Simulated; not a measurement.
# A hypothetical structure for CuPb2SO2, part 2 of 2

This structure for CuPb2SO2 is made up. Its elements were placed in a known structure type with a cell scaled to their sizes. What cell does the guess relax to, and how far off was it?

DFT, PBE, plane-wave PAW, files of the set soft_1, scalar-relativistic, ferromagnetic start, cell and ions relaxed at zero pressure; PAW set soft_1 (the session's first sound run).

So far: The structure; Relaxation of the guess. The relaxed cell has a = 3.932, c = 6.843 Å (conventional setting).

### 3. Electronic structure of the relaxed cell

With the geometry fixed, one more self-consistent run, with a narrower smearing and the mesh shown in its input, gives the bands, and its pressure, and its forces where symmetry allows any, show how far the geometry depends on these settings.

This step: DFT, PBE, plane-wave PAW, files of the set soft_1, scalar-relativistic, no spin, bands and density of states at the relaxed cell; PAW set soft_1.

File input.yaml:

```yaml
crystal:
  lattice:
    - [3.932348803, 0.0, 0.0]
    - [0.0, 3.932348803, 0.0]
    - [0.0, 0.0, 6.8425461031]
  atoms:
    - { symbol: Pb, position: [0.5, 0.5, 0.2443408592] }
    - { symbol: Pb, position: [0.5, 0.5, 0.7556591408] }
    - { symbol: Cu, position: [0.0, 0.0, 0.5] }
    - { symbol: S, position: [0.0, 0.0, 0.0] }
    - { symbol: O, position: [0.5, 0.0, 0.5] }
    - { symbol: O, position: [0.0, 0.5, 0.5] }
kpoints:
  mp_grid: { grid: [8, 8, 6] }
  band_path:
    path:
      - [[0.0, 0.0, 0.0], [0.0, 0.5, 0.0], [0.5, 0.5, 0.0], [0.0, 0.0, 0.0], [0.0, 0.0, 0.5], [0.0, 0.5, 0.5], [0.5, 0.5, 0.5], [0.0, 0.0, 0.5]]
      - [[0.0, 0.5, 0.0], [0.0, 0.5, 0.5]]
      - [[0.5, 0.5, 0.0], [0.5, 0.5, 0.5]]
    npoints: 8
scf:
  occupations: { method: fermi_dirac, width: 0.03 }
  n_extra_bands: 10
hamiltonian:
  xc: pbe
  pseudopotentials: { kind: paw, paw: { folder: soft_1 } }
output:
  forces: true
  stress: true
  write_bands: true
  dos: { projected: true }
  write_density: true
  write_potential: true
  elf: true
  volumetric_format: npy
```

Started as:

```
$ dft run input.yaml --threads 4 --pin off --max-ram 10240MiB --backend cpu --events-out ev --progress --plain --runs-dir out
```

Numbers of over 12 decimals in the logs are rounded to 6 here.

What it wrote:

```text
[...]
Crystal: 6 atoms, lattice volume = 105.809 Å³
Basis set: ecut = 420 eV, 2103 PW (Γ), exchange–correlation on 54×54×96 points (8 copies of the dense FFT grid, shifted against one another)
Bands: 43, of which v1, the nominal top of the filled ones, is band 33 counted from 1 (32 counted from 0)
Symmetry: 16 space group operations
[...]
k-points: 60 of 384
[...]
SCF iter   1: F=—  HF=-32479.766384 eV  |F-HF|=—  |Δ(HF+E_count)|=         —  Δρ=5.41e-2  dr2=6.42e0  ethr=3.10e-3  ⟨swp⟩=8.4  Hψ=11829  notcnv=0  defer=3
[...]
SCF iter  12: F=-32478.610330 eV  HF=-32478.610330 eV  |F-HF|=1.12e-8  |Δ(HF+E_count)|=   7.71e-9  Δρ=3.41e-6  dr2=2.18e-8  ethr=1.54e-10  ⟨swp⟩=17.9  Hψ=19063  notcnv=0
SCF 1 converged in 12 iterations: F = -32478.610330 eV  dr2 = 2.18e-8
[...]
NSCF: frozen V_eff on 75 k-points
SCF converged after 12 iterations
Free energy (F): -32478.610330 eV
[...]
Internal energy: -32478.601368 eV  (E = F + TS)
E sigma→0 (E₀):  -32478.605849 eV
Entropy (-TS):   -0.008963 eV (-1.494 meV/atom)
Fermi energy:    9.572326 eV
[...]
--- Forces (eV/Å), atoms counted from 1 ---
  atom   1  Pb     0.00000000     0.00000000    -0.01174689
  atom   2  Pb     0.00000000     0.00000000     0.01174689
  atom   3  Cu    -0.00000000    -0.00000000     0.00000000
  atom   4  S     -0.00000000     0.00000000     0.00000000
  atom   5  O     -0.00000000     0.00000000     0.00000000
  atom   6  O      0.00000000     0.00000000     0.00000000
  max |Σ_I F_I| component: 7.79e-30 eV/Å
--- Stress (GPa, compression-positive) ---
       -0.024018       0.000000       0.000000
        0.000000      -0.024018       0.000000
        0.000000       0.000000       0.032018
  P = ⅓ Tr σ = -0.0053 GPa (-0.053 kbar)
--- Band table (eV; the first three rows and the last of 60) ---
  k-point 0: bands = [... 29 lower, 7.8552, 8.7754, 8.7754, 9.7075, 10.2866, 13.7297, 13.7297, 13.7589, ... 6 higher]
  k-point 1: bands = [... 29 lower, 7.8552, 8.7464, 8.7464, 9.3397, 10.9717, 13.8640, 13.8640, 13.9321, ... 6 higher]
  k-point 2: bands = [... 29 lower, 7.8552, 8.6893, 8.6893, 9.1210, 12.0879, 14.2232, 14.2232, 14.3159, ... 6 higher]
  k-point 59: bands = [... 29 lower, 8.7005, 8.7353, 9.1421, 10.7639, 10.7639, 11.4834, 11.8005, 13.9644, ... 6 higher]
```

It took 12 s on 4 threads of Arm Neoverse V2, shared host; peak memory 0.56 GiB.

Reading the cycles: dr2 is the Hartree energy of the density residual (eV), the measure of convergence; HF is the Harris–Foulkes estimate of the energy, which meets the free energy F at convergence.

Numbers from this step:

| Item | Value |
| --- | --- |
| free energy | -32478.6103 eV |
| energy at zero smearing | -32478.6058 eV |
| smearing term TS | 0.008963 eV |
| Fermi energy | 9.572 eV |
| pressure | -0.005339 GPa |

bands.tsv at the labelled points (eV, zero at the Fermi level; the bands that come nearest the Fermi level along the path):

```
point  band 30  band 31  band 32  band 33  band 34  band 35  band 36  band 37
    Γ    -1.72    -0.80    -0.80     0.14     0.71     4.16     4.16     4.19
    X    -0.73    -0.66    -0.28    -0.02     1.70     3.72     4.49     5.03
    M    -1.15    -1.09    -1.09     1.91     3.03     3.03     3.76     3.76
    Γ    -1.72    -0.80    -0.80     0.14     0.71     4.16     4.16     4.19
    Z    -1.72    -0.91    -0.91    -0.49     3.71     3.87     5.05     5.05
    R    -1.09    -0.27    -0.17    -0.03     2.58     3.77     4.00     4.48
    A    -0.87    -0.84    -0.43     1.19     1.19     1.91     2.23     4.39
    Z    -1.72    -0.91    -0.91    -0.49     3.71     3.87     5.05     5.05
    X    -0.73    -0.66    -0.28    -0.02     1.70     3.72     4.49     5.03
    R    -1.09    -0.27    -0.17    -0.03     2.58     3.77     4.00     4.48
    M    -1.15    -1.09    -1.09     1.91     3.03     3.03     3.76     3.76
    A    -0.87    -0.84    -0.43     1.19     1.19     1.91     2.23     4.39
```

Valence density in the ac plane at fractional y = 0.000, with atoms of Cu and S and O within 0.2 Å of it. It is the smooth field of the valence electrons, not physical close to the nuclei.

Ten steps, logarithmic in the rise over the least value, from '0' (0 e/Å³) to '9' (65 e/Å³), each cell a mean:
```
11110000000121
22110000000112
11100000000011
00000000000000
00000000000000
00000000000000
00000000000000
00000000000000
11000011000001
43100122210023
76311244321146
98411355421258
97311345421147
54201233210124
21000011100011
00000000000000
00000000000000
00000000000000
00000000000000
00000000000000
11000000000011
21100000000111
11110000000121
01210000000121
```
Columns run along a (3.9 Å), rows up along c (6.8 Å). Atoms in or near the plane, at fractional coordinates: Cu at (0.00, 0.50), S at (0.00, 0.00), O at (0.50, 0.50).

ELF in the ac plane at fractional y = 0.000, with atoms of Cu and S and O within 0.2 Å of it. It is the smooth field of the valence electrons, not physical close to the nuclei.

Ten even steps from '_' (0.03) to '@' (0.85), each cell a mean:
```
__--@@@@%%==..__..**@@@@##::
**%%@@@@##--____..++%%@@@@##
@@@@@@%%++::______--**%%@@@@
@@@@%%**--________..==**%%@@
++++==::..__________..--==++
......__________________....
____________________________
....______..::--::..____....
........::++####**==........
........==%%@@@@@@##--......
==::....++@@%%##%%%%==....::
@@==....**%%**==##%%==....**
**--....++@@##**%%%%==....==
........==%%@@@@@@##--......
........--**%%%%%%++::......
......__..::====--::..__....
____________....____________
....______________________..
====--..____________..::--==
%%%%##==::________..--++##%%
@@@@@@##++..______::**%%@@@@
%%@@@@@@##--____..==%%@@@@@@
::++@@@@%%==..__..++@@@@%%--
__::%%@@%%==..__..**@@@@**__
```
Columns run along a (3.9 Å), rows up along c (6.8 Å). Atoms in or near the plane, at fractional coordinates: Cu at (0.00, 0.50), S at (0.00, 0.00), O at (0.50, 0.50).

Electrostatic potential energy in the ac plane at fractional y = 0.000, with atoms of Cu and S and O within 0.2 Å of it. With pseudopotentials it is smooth inside the atoms' cores, unlike the true potential.

Ten even steps from '0' (-45 eV) to '9' (14 eV), each cell a mean:
```
32479999999622
23689999999852
67899999999987
99999999999999
99999999999999
99999999999999
99999999999999
99999999999999
77899999999987
23689865799853
00378532378620
00268410258500
00278421268610
12589754689842
56899998999976
89999999999999
99999999999999
99999999999999
99999999999999
99999999999999
78999999999987
34799999999864
22489999999732
42379999999623
```
Columns run along a (3.9 Å; values clipped at the 3rd and 97th percentile), rows up along c (6.8 Å). Atoms in or near the plane, at fractional coordinates: Cu at (0.00, 0.50), S at (0.00, 0.00), O at (0.50, 0.50).

### 4. Results

| Item | Value |
| --- | --- |
| space group, relaxed | P4/mmm |
| conventional cell | a = 3.932, b = 3.932, c = 6.843 Å; α = 90.0°, β = 90.0°, γ = 90.0° |
| volume per atom | 17.63 Å³ (guess 20.61) |
| total moment | 0.00 μB in the cell of 6 atoms |

In words: CuPb2SO2 relaxes to P4/mmm with a = 3.932, b = 3.932 and c = 6.843 Å. The guessed volume was 17 % too large. The space group P4/mmm was held in the relaxation, so the end point is a stationary structure within it and may be a saddle against distortions or other arrangements. The moments died out from this one start and weren't seeded again at the relaxed cell. Bands cross the Fermi level, so it is a metal or semimetal at this level. The electron count is odd, which forces that without spin polarisation or a larger cell. On the 8×8×6 mesh with the narrower smearing (relaxed on 7×7×4) the largest force component is 0.012 eV/Å and the largest stress component is 0.032 GPa, within the relaxation's thresholds of 0.015 eV/Å and 0.05 GPa. The cutoff wasn't tested. A vector of the cell changed its length by 11 %, more than the volume shows. Spin-orbit coupling is left out, which can matter for elements this heavy. No dispersion term is used, so weakly bound directions may come out too long. Nothing here tests whether the compound is stable against decomposition.

[Logs are printed without paths, hosts, clocks, repeated set-up lines and the standing remarks that a program may print on its own settings, such as how far it seeks lower states.]

[Hosts, paths, dates, database ids (printed as entryN), source tags and the programs' standing remarks are cut or masked in the printed files.]
